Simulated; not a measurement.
## BiBr3 (model cell, started as ReO3 type), mode at Γ of 14.1i cm⁻¹, pattern of space group no. 38: energy from the parent against largest atomic shift, fitted and tested on a withheld row

System: BiBr3 (model cell, started as ReO3 type), mode at Γ of 14.1i cm⁻¹, pattern of space group no. 38, 1 Bi and 3 Br in the cell. Cell as run: a = 5.651, b = 5.651, c = 5.651 Å, angles 90.0, 90.0, 90.0°, 4 atoms. From the study “BiBr3 (model cell, started as ReO3 type): a soft mode frozen in”.

Method: DFT PBEsol, scalar-relativistic, plane waves, PAW. Settings shared by all rows: cutoff 420 eV, 6×6×6 k-mesh. How so shallow a well moves with the k mesh was not tested. Of the 6 patterns followed to their end from this parent, this one ends 0.563 meV/atom above the lowest, R3m. Another end point lies within 1 meV/atom; how such a difference moves with mesh and cutoff was not tested. Each path keeps the symmetry of its pattern, so a lower phase may lie along a pattern not tried. Spin-orbit coupling is left out, which can matter for the heavy elements here. The starting cell was built on a prototype and not taken from a measurement, so the phase need not exist.

Results; the value marked ? is withheld:

```csv
largest atomic shift (Å),energy from the parent (meV/atom)
0,0.00
0.04,?
0.08,-0.09
0.14,-0.22
0.22,-0.33
0.32,0.09
0.45,2.66
0.6,10.64
```

**Question.** Fit the rows given and predict the energy from the parent at largest atomic shift = 0.04 Å.

**Law.** Measured from the parent, where it is zero, the energy is expanded in even powers of the amplitude, as for a mode whose two signs are alike. In symbols, E = c2 u² + c4 u⁴ + c6 u⁶, with energy from the parent in meV/atom.

**Fit.** Least squares on 6 rows gives c2 = -13.588, c4 = 147.835 and c6 = -77.7674.

```csv
largest atomic shift (Å),computed,fit,computed − fit
0.08,-0.09,-0.081,-0.009
0.14,-0.22,-0.210,-0.010
0.22,-0.33,-0.320,-0.010
0.32,0.09,0.075,0.015
0.45,2.66,2.665,-0.005
0.6,10.64,10.639,0.001
```

The quadratic term is negative, so the parent is unstable along this mode; the fit's minimum lies at u = 0.219 Å, 0.32 meV/atom down.

**Prediction.** At largest atomic shift = 0.04 Å the law predicts -0.021 meV/atom. The computed value is -0.02 meV/atom, within one unit of its last digit of the prediction. The row lies between zero, where the law vanishes, and the first fitted row, so this is an interpolation. The miss is of the size of the rounding of the printed values.

Measured cost of this study's runs, whether or not they are used above (BiBr3, 4 atoms, cutoff 420 eV), all on 4 threads of Arm Neoverse N1, shared host:

| run | level | k-mesh | q-mesh | runs | wall time |
| --- | --- | --- | --- | --- | --- |
| SCF | PBEsol | 4×4×4 | – | 1 | 3.6 s |
| cell relaxation | PBEsol | 4×4×4 | – | 1 | 14 s |
| cell relaxation | PBEsol | 6×6×6 | – | 7 | 16 s to 1.9 min each |
| DFPT phonons and Raman tensors | PBEsol | 6×6×6 | 1×1×1 | 1 | 7.8 min |
| SCF | PBEsol | 6×6×6 | – | 41 | 2.7 to 12 s each |
| DFPT phonons and Raman tensors | PBEsol | 6×6×6 | – | 2 | 17 min each |
| SCF | PBEsol, spin-orbit | 6×6×6 | – | 1 | 39 s |

[Logs are printed without paths, hosts, clocks, repeated set-up lines and the standing remarks that a program may print on its own settings, such as how far it seeks lower states.]

[Hosts, paths, dates, database ids (printed as entryN), source tags and the programs' standing remarks are cut or masked in the printed files.]
